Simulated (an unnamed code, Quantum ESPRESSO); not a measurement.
# Quantum ESPRESSO and the unnamed code on the carriers of MgI2 (invented, fluorite type), part 2 of 4

Wanted: the same band-edge quantities of MgI2 (invented, fluorite type) from two programs at one cell.

Quantum ESPRESSO 7.5 and the unnamed code; DFT PBE, scalar-relativistic, plane waves, GBRV ultrasoft pseudopotentials (the session's first sound run).

So far. Step 2 (Ground state, Quantum ESPRESSO): At this level the gap is 0.59 eV on the k-mesh of the self-consistent run, which can miss the band edges.

### 3. Bands over the whole zone, Quantum ESPRESSO

Transport needs the bands over the whole zone. They are solved at fixed density on 14×14×14 points, with empty bands.

File nscf.in:

```
&control
  verbosity = 'high'
   calculation = 'nscf'
   prefix = 'x'
   outdir = './tmp'
   pseudo_dir = './pseudo'
/
&system
  nbnd = 21
   ibrav = 0
   nat = 3
   ntyp = 2
   ecutwfc = 45.0
   ecutrho = 270.0
   occupations = 'fixed'
/
&electrons
  diago_full_acc = .true.
  diago_thr_init = 1.0d-9
   conv_thr = 1.0d-12
   mixing_beta = 0.7
   electron_maxstep = 100
/
ATOMIC_SPECIES
 Mg     24.3050  Mg.upf
 I     126.9045  I.upf
CELL_PARAMETERS angstrom
     0.000000000    3.763821649    3.763821649
     3.763821649    0.000000000    3.763821649
     3.763821649    3.763821649    0.000000000
ATOMIC_POSITIONS crystal
 Mg     0.000000000   0.000000000   0.000000000
 I      0.250000000   0.250000000   0.250000000
 I      0.750000000   0.750000000   0.750000000
K_POINTS automatic
 14 14 14 0 0 0
```

Started as:

```bash
$ OMP_NUM_THREADS=1 mpirun -n 4 pw.x -nk 4 -in nscf.in > nscf.out
```

Log:

```text
[banner, memory and clock lines left out]
Program PWSCF v.7.5

     Atomic positions and unit cell read from directory:
     ./tmp/x.save/

     Message from routine setup:
     using ibrav=0 with symmetry is DISCOURAGED, use correct ibrav instead

     G-vector sticks info

     bravais-lattice index     =            0
     lattice parameter (alat)  =      10.0587  a.u.
     unit-cell volume          =     719.6374 (a.u.)^3
     number of atoms/cell      =            3
     number of atomic types    =            2
     number of electrons       =        24.00
     number of Kohn-Sham states=           21
     kinetic-energy cutoff     =      45.0000  Ry
     charge density cutoff     =     270.0000  Ry
     Exchange-correlation= SLA  PW   PBE  PBE
                           (   1   4   3   4   0   0   0)

     celldm(1)=  10.058724  celldm(2)=   0.000000  celldm(3)=   0.000000
     celldm(4)=   0.000000  celldm(5)=   0.000000  celldm(6)=   0.000000

     crystal axes: (cart. coord. in units of alat)
               a(1) = (   0.000000   0.707107   0.707107 )
               a(2) = (   0.707107   0.000000   0.707107 )
               a(3) = (   0.707107   0.707107   0.000000 )

     reciprocal axes: (cart. coord. in units 2 pi/alat)
               b(1) = ( -0.707107  0.707107  0.707107 )
               b(2) = (  0.707107 -0.707107  0.707107 )
               b(3) = (  0.707107  0.707107 -0.707107 )

     PseudoPot. # 1 for Mg read from file:
     ./pseudo/Mg.upf
     Pseudo is Ultrasoft, Zval = 10.0
     Using radial grid of  821 points,  7 beta functions with:
                l(1) =   0
                l(2) =   0
                l(3) =   0
                l(4) =   1
                l(5) =   1
                l(6) =   2
                l(7) =   2
     Q(r) pseudized with  8 coefficients,  rinner =    1.200   1.200   1.200
                                                       1.200   1.200

     PseudoPot. # 2 for I  read from file:
     ./pseudo/I.upf
     Pseudo is Ultrasoft + core correction, Zval =  7.0
     Using radial grid of  893 points,  6 beta functions with:
                l(1) =   0
                l(2) =   0
                l(3) =   1
                l(4) =   1
                l(5) =   2
                l(6) =   2
     Q(r) pseudized with  8 coefficients,  rinner =    1.500   1.500   1.500
                                                       1.500   1.500

     atomic species   valence    mass     pseudopotential
     Mg               10.00    24.30500     Mg( 1.00)
     I                 7.00   126.90450     I ( 1.00)

     48 Sym. Ops., with inversion, found

   Cartesian axes

     site n.     atom                  positions (alat units)
         1        Mg     tau(   1) = (   0.0000000   0.0000000   0.0000000  )
         2        I      tau(   2) = (   0.3535534   0.3535534   0.3535534  )
         3        I      tau(   3) = (   1.0606602   1.0606602   1.0606602  )

   Crystallographic axes

     site n.     atom                  positions (cryst. coord.)
         1        Mg     tau(   1) = (  0.0000000  0.0000000  0.0000000  )
         2        I      tau(   2) = (  0.2500000  0.2500000  0.2500000  )
         3        I      tau(   3) = (  0.7500000  0.7500000  0.7500000  )

     number of k points=   104
                       cart. coord. in units 2pi/alat
        k(    1) = (   0.0000000   0.0000000   0.0000000), wk =   0.0007289
        k(    2) = (   0.0505076   0.0505076  -0.0505076), wk =   0.0058309
        k(    3) = (   0.1010153   0.1010153  -0.1010153), wk =   0.0058309
        k(    4) = (   0.1515229   0.1515229  -0.1515229), wk =   0.0058309
        k(    5) = (   0.2020305   0.2020305  -0.2020305), wk =   0.0058309
        k(    6) = (   0.2525381   0.2525381  -0.2525381), wk =   0.0058309
        [...]

                       cryst. coord.
        k(    1) = (   0.0000000   0.0000000   0.0000000), wk =   0.0007289
        k(    2) = (  -0.0000000  -0.0000000   0.0714286), wk =   0.0058309
        k(    3) = (  -0.0000000  -0.0000000   0.1428571), wk =   0.0058309
        k(    4) = (  -0.0000000  -0.0000000   0.2142857), wk =   0.0058309
        k(    5) = (  -0.0000000  -0.0000000   0.2857143), wk =   0.0058309
        k(    6) = (   0.0000000   0.0000000   0.3571429), wk =   0.0058309
        [...]

     Dense  grid:    53977 G-vectors     FFT dimensions: (  54,  54,  54)

     Smooth grid:    29363 G-vectors     FFT dimensions: (  45,  45,  45)

     Check: negative core charge=   -0.000002

     The potential is recalculated from file :
     ./tmp/x.save/charge-density

     Starting wfcs are   13 randomized atomic wfcs +    8 random wfcs

     Band Structure Calculation
     Davidson diagonalization with overlap

     Computing kpt #:     1  of    26 on this pool

     Computing kpt #:     2  of    26 on this pool

     Computing kpt #:     3  of    26 on this pool

     Computing kpt #:     4  of    26 on this pool

     Computing kpt #:     5  of    26 on this pool

     Computing kpt #:     6  of    26 on this pool

     Computing kpt #:     7  of    26 on this pool

     Computing kpt #:     8  of    26 on this pool

     Computing kpt #:     9  of    26 on this pool

     Computing kpt #:    10  of    26 on this pool

     Computing kpt #:    11  of    26 on this pool

     Computing kpt #:    12  of    26 on this pool

     Computing kpt #:    13  of    26 on this pool

     Computing kpt #:    14  of    26 on this pool

     Computing kpt #:    15  of    26 on this pool

     Computing kpt #:    16  of    26 on this pool

     Computing kpt #:    17  of    26 on this pool

     Computing kpt #:    18  of    26 on this pool

     Computing kpt #:    19  of    26 on this pool

     Computing kpt #:    20  of    26 on this pool

     Computing kpt #:    21  of    26 on this pool

     Computing kpt #:    22  of    26 on this pool

     Computing kpt #:    23  of    26 on this pool

     Computing kpt #:    24  of    26 on this pool

     Computing kpt #:    25  of    26 on this pool

     Computing kpt #:    26  of    26 on this pool

     ethr =  1.00E-09,  avg # of iterations = 41.3

     End of band structure calculation

          k = 0.0000 0.0000 0.0000 (  3695 PWs)   bands (ev):

   -73.1980 -39.9506 -39.9506 -39.9506  -8.8039  -7.2694   1.1712   1.1712
     1.1712   3.0020   3.0020   3.0020   4.6833   7.2338   7.2338   7.2338
     9.3113   9.3113  10.6842  15.9848  15.9848

          k = 0.0505 0.0505-0.0505 (  3695 PWs)   bands (ev):

   -73.1980 -39.9506 -39.9506 -39.9506  -8.7857  -7.2896   1.1609   1.1797
     1.1797   2.8197   2.9540   2.9540   4.9099   7.2670   7.2888   7.2888
     9.4181   9.4181  10.8332  15.3019  15.6848

          k = 0.1010 0.1010-0.1010 (  3668 PWs)   bands (ev):

   -73.1980 -39.9506 -39.9506 -39.9506  -8.7317  -7.3489   1.1267   1.2064
     1.2064   2.4602   2.8206   2.8206   5.3804   7.4108   7.4536   7.4536
     9.7214   9.7214  11.2395  14.4071  14.9958

          k = 0.1515 0.1515-0.1515 (  3671 PWs)   bands (ev):

   -73.1980 -39.9506 -39.9506 -39.9506  -8.6443  -7.4442   1.0613   1.2540
     1.2540   2.1166   2.6278   2.6278   5.8466   7.7247   7.7247   7.7608
    10.1742  10.1742  11.7530  13.6769  14.1679

     [... levels at further points cut ...]
          k =-0.7071 0.3030-0.0000 (  3672 PWs)   bands (ev):

   -73.1980 -39.9506 -39.9506 -39.9506  -8.0631  -7.9523  -0.5207   0.0943
     1.3727   2.0336   3.7522   3.9222   5.9474   8.3730   9.3012   9.7100
    11.6593  11.8689  12.0602  12.3339  12.9711

     highest occupied, lowest unoccupied level (ev):     4.0955    4.6833

     XML data file, pseudopotentials, collected wavefunctions
```

This step gave:

```
gap on the band mesh : 0.5878 eV
```

### 4. Effective masses, Quantum ESPRESSO

Central differences along 13 directions give the curvature at each extremum. Two step lengths are used, which the caption names.

bands.in, as its differences from nscf.in of step 3:

```diff
@@ -2,3 +2,3 @@
   verbosity = 'high'
-   calculation = 'nscf'
+   calculation = 'bands'
    prefix = 'x'
@@ -34,3 +34,12 @@
  I      0.750000000   0.750000000   0.750000000
-K_POINTS automatic
- 14 14 14 0 0 0
+K_POINTS crystal
+ 159
+   0.000000000  0.000000000  0.000000000 1
+   0.000000000  0.004792247  0.004792247 1
+   0.004792247  0.000000000  0.004792247 1
+   0.004792247  0.004792247  0.000000000 1
+   0.003388630  0.003388630  0.006777260 1
+  -0.003388630  0.003388630  0.000000000 1
+   0.003388630  0.006777260  0.003388630 1
+  -0.003388630  0.000000000  0.003388630 1
+      [... 151 more points cut here ...]
```

Started as:

```bash
$ OMP_NUM_THREADS=1 mpirun -n 4 pw.x -nk 4 -in bands.in > bands.out
```

Log:

```text
[banner, memory and clock lines left out]
Program PWSCF v.7.5

     Atomic positions and unit cell read from directory:
     ./tmp/x.save/

     Message from routine setup:
     using ibrav=0 with symmetry is DISCOURAGED, use correct ibrav instead

     G-vector sticks info

     bravais-lattice index     =            0
     lattice parameter (alat)  =      10.0587  a.u.
     unit-cell volume          =     719.6374 (a.u.)^3
     number of atoms/cell      =            3
     number of atomic types    =            2
     number of electrons       =        24.00
     number of Kohn-Sham states=           21
     kinetic-energy cutoff     =      45.0000  Ry
     charge density cutoff     =     270.0000  Ry
     Exchange-correlation= SLA  PW   PBE  PBE
                           (   1   4   3   4   0   0   0)

     celldm(1)=  10.058724  celldm(2)=   0.000000  celldm(3)=   0.000000
     celldm(4)=   0.000000  celldm(5)=   0.000000  celldm(6)=   0.000000

     crystal axes: (cart. coord. in units of alat)
               a(1) = (   0.000000   0.707107   0.707107 )
               a(2) = (   0.707107   0.000000   0.707107 )
               a(3) = (   0.707107   0.707107   0.000000 )

     reciprocal axes: (cart. coord. in units 2 pi/alat)
               b(1) = ( -0.707107  0.707107  0.707107 )
               b(2) = (  0.707107 -0.707107  0.707107 )
               b(3) = (  0.707107  0.707107 -0.707107 )

     PseudoPot. # 1 for Mg read from file:
     ./pseudo/Mg.upf
     Pseudo is Ultrasoft, Zval = 10.0
     Using radial grid of  821 points,  7 beta functions with:
                l(1) =   0
                l(2) =   0
                l(3) =   0
                l(4) =   1
                l(5) =   1
                l(6) =   2
                l(7) =   2
     Q(r) pseudized with  8 coefficients,  rinner =    1.200   1.200   1.200
                                                       1.200   1.200

     PseudoPot. # 2 for I  read from file:
     ./pseudo/I.upf
     Pseudo is Ultrasoft + core correction, Zval =  7.0
     Using radial grid of  893 points,  6 beta functions with:
                l(1) =   0
                l(2) =   0
                l(3) =   1
                l(4) =   1
                l(5) =   2
                l(6) =   2
     Q(r) pseudized with  8 coefficients,  rinner =    1.500   1.500   1.500
                                                       1.500   1.500

     atomic species   valence    mass     pseudopotential
     Mg               10.00    24.30500     Mg( 1.00)
     I                 7.00   126.90450     I ( 1.00)

     48 Sym. Ops., with inversion, found

   Cartesian axes

     site n.     atom                  positions (alat units)
         1        Mg     tau(   1) = (   0.0000000   0.0000000   0.0000000  )
         2        I      tau(   2) = (   0.3535534   0.3535534   0.3535534  )
         3        I      tau(   3) = (   1.0606602   1.0606602   1.0606602  )

   Crystallographic axes

     site n.     atom                  positions (cryst. coord.)
         1        Mg     tau(   1) = (  0.0000000  0.0000000  0.0000000  )
         2        I      tau(   2) = (  0.2500000  0.2500000  0.2500000  )
         3        I      tau(   3) = (  0.7500000  0.7500000  0.7500000  )

     number of k points=   159
                       cart. coord. in units 2pi/alat
        k(    1) = (   0.0000000   0.0000000   0.0000000), wk =   0.0125786
        k(    2) = (   0.0067773  -0.0000000   0.0000000), wk =   0.0125786
        k(    3) = (  -0.0000000   0.0067773   0.0000000), wk =   0.0125786
        k(    4) = (   0.0000000  -0.0000000   0.0067773), wk =   0.0125786
        k(    5) = (   0.0047922   0.0047922   0.0000000), wk =   0.0125786
        k(    6) = (   0.0047922  -0.0047922   0.0000000), wk =   0.0125786
        [...]

                       cryst. coord.
        k(    1) = (   0.0000000   0.0000000   0.0000000), wk =   0.0125786
        k(    2) = (   0.0000000   0.0047922   0.0047922), wk =   0.0125786
        k(    3) = (   0.0047922   0.0000000   0.0047922), wk =   0.0125786
        k(    4) = (   0.0047922   0.0047922   0.0000000), wk =   0.0125786
        k(    5) = (   0.0033886   0.0033886   0.0067773), wk =   0.0125786
        k(    6) = (  -0.0033886   0.0033886   0.0000000), wk =   0.0125786
        [...]

     Dense  grid:    53977 G-vectors     FFT dimensions: (  54,  54,  54)

     Smooth grid:    29363 G-vectors     FFT dimensions: (  45,  45,  45)

     Check: negative core charge=   -0.000002

     The potential is recalculated from file :
     ./tmp/x.save/charge-density

     Starting wfcs are   13 randomized atomic wfcs +    8 random wfcs

     Band Structure Calculation
     Davidson diagonalization with overlap

     Computing kpt #:     1  of    40 on this pool

     Computing kpt #:     2  of    40 on this pool

     Computing kpt #:     3  of    40 on this pool

     Computing kpt #:     4  of    40 on this pool

     Computing kpt #:     5  of    40 on this pool

     Computing kpt #:     6  of    40 on this pool
     c_bands:  2 eigenvalues not converged

     Computing kpt #:     7  of    40 on this pool
     c_bands:  2 eigenvalues not converged

     Computing kpt #:     8  of    40 on this pool
     c_bands:  2 eigenvalues not converged

     Computing kpt #:     9  of    40 on this pool
     c_bands:  2 eigenvalues not converged

     Computing kpt #:    10  of    40 on this pool

     Computing kpt #:    11  of    40 on this pool

     Computing kpt #:    12  of    40 on this pool

     Computing kpt #:    13  of    40 on this pool

     Computing kpt #:    14  of    40 on this pool

     Computing kpt #:    15  of    40 on this pool

     Computing kpt #:    16  of    40 on this pool

[...]
c_bands:  2 eigenvalues not converged

[...]
c_bands:  2 eigenvalues not converged

[...]
c_bands:  2 eigenvalues not converged

[...]
c_bands:  1 eigenvalues not converged

[...]
c_bands:  2 eigenvalues not converged

[...]
Computing kpt #:    33  of    40 on this pool

     Computing kpt #:    34  of    40 on this pool

     Computing kpt #:    35  of    40 on this pool

     Computing kpt #:    36  of    40 on this pool

     Computing kpt #:    37  of    40 on this pool

     Computing kpt #:    38  of    40 on this pool

     Computing kpt #:    39  of    40 on this pool

     Computing kpt #:    40  of    40 on this pool

     ethr =  1.00E-09,  avg # of iterations = 55.9

     End of band structure calculation

          k = 0.0000 0.0000 0.0000 (  3695 PWs)   bands (ev):

   -73.1980 -39.9506 -39.9506 -39.9506  -8.8039  -7.2694   1.1712   1.1712
     1.1712   3.0020   3.0020   3.0020   4.6833   7.2338   7.2338   7.2338
     9.3113   9.3113  10.6842  15.9848  15.9848

          k = 0.0068-0.0000 0.0000 (  3695 PWs)   bands (ev):

   -73.1980 -39.9506 -39.9506 -39.9506  -8.8038  -7.2695   1.1709   1.1709
     1.1717   2.9999   3.0022   3.0022   4.6849   7.2334   7.2344   7.2344
     9.3115   9.3124  10.6851  15.9793  15.9793

          k =-0.0000 0.0068 0.0000 (  3695 PWs)   bands (ev):

   -73.1980 -39.9506 -39.9506 -39.9506  -8.8038  -7.2695   1.1709   1.1709
     1.1717   2.9999   3.0022   3.0022   4.6849   7.2334   7.2344   7.2344
     9.3115   9.3124  10.6851  15.9793  15.9793

          k = 0.0000-0.0000 0.0068 (  3695 PWs)   bands (ev):

   -73.1980 -39.9506 -39.9506 -39.9506  -8.8038  -7.2695   1.1709   1.1709
     1.1717   2.9999   3.0022   3.0022   4.6849   7.2334   7.2344   7.2344
     9.3115   9.3124  10.6851  15.9793  15.9793

     [... levels at further points cut ...]
          k =-0.6680-0.0391-0.0391 (  3652 PWs)   bands (ev):

   -73.1980 -39.9506 -39.9506 -39.9506  -8.2406  -7.7467  -0.6683   0.3996
     0.4071   3.5528   3.5699   4.0548   5.2227   8.2335  10.1747  10.4503
    10.8706  11.0236  11.4446  12.7540  12.9394

     XML data file, pseudopotentials, collected wavefunctions
```

Numbers from this step:

| Quantity | Value |
| --- | --- |
| gap | 0.5878 eV |
| least direct gap at the extrema | 1.084 eV |

Principal masses from central differences at 0.008 and 0.03 1/Å; none where several bands meet, where no mass tensor could be fitted or where the gap at the point is too small for a parabola; 0.04 and 0.08 1/Å away from Γ, extrapolated to zero step, since the plane-wave count jumps with k. Band extrema:

```tsv
band	point	k1	k2	k3	valleys in the zone	degeneracy	E - E_VBM (eV)	direct gap there (eV)	m1 (m_e)	m2 (m_e)	m3 (m_e)	DOS mass of one valley (m_e)	conductivity mass (m_e)	non-parabolicity (1/eV)
conduction	Γ	0	0	0	1	1	0.5878	1.681	0.158	0.158	0.158	0.158	0.158	-
conduction	X	0	0.5	0.5	3	1	1.084	1.084	0.424	0.424	1.71	0.674	0.565	-
valence	X	0	0.5	0.5	3	1	0	1.084	0.245	2.1	2.1	1.03	0.596	-
```

Cartesian directions of the cell. Directional masses, by row:

```tsv
band	point	branch from the edge	offset from the edge (eV)	m along 100 (m_e)	m along 010 (m_e)	m along 001 (m_e)	m along 110 (m_e)	m along 101 (m_e)	m along 011 (m_e)	m along 111 (m_e)
conduction	Γ	1	0	0.158	0.158	0.158	0.158	0.158	0.158	0.158
conduction	X	1	0	1.71	0.424	0.424	0.679	0.679	0.424	0.565
valence	X	1	0	0.245	2.1	2.1	0.439	0.439	2.1	0.596
```

The refined gap is 0.588 eV, within a few meV of the value on the ground-state mesh. Spin–orbit coupling is left out, and with these heavy atoms it can move the edges and change the masses.

[end of part 2 of 4]

[Launcher and loader lines and one remark on files are left out of these logs.]

[Logs are printed without paths, hosts, clocks, repeated set-up lines and the standing remarks that a program may print on its own settings, such as how far it seeks lower states.]

[Hosts, paths, dates, database ids (printed as entryN), source tags and the programs' standing remarks are cut or masked in the printed files.]
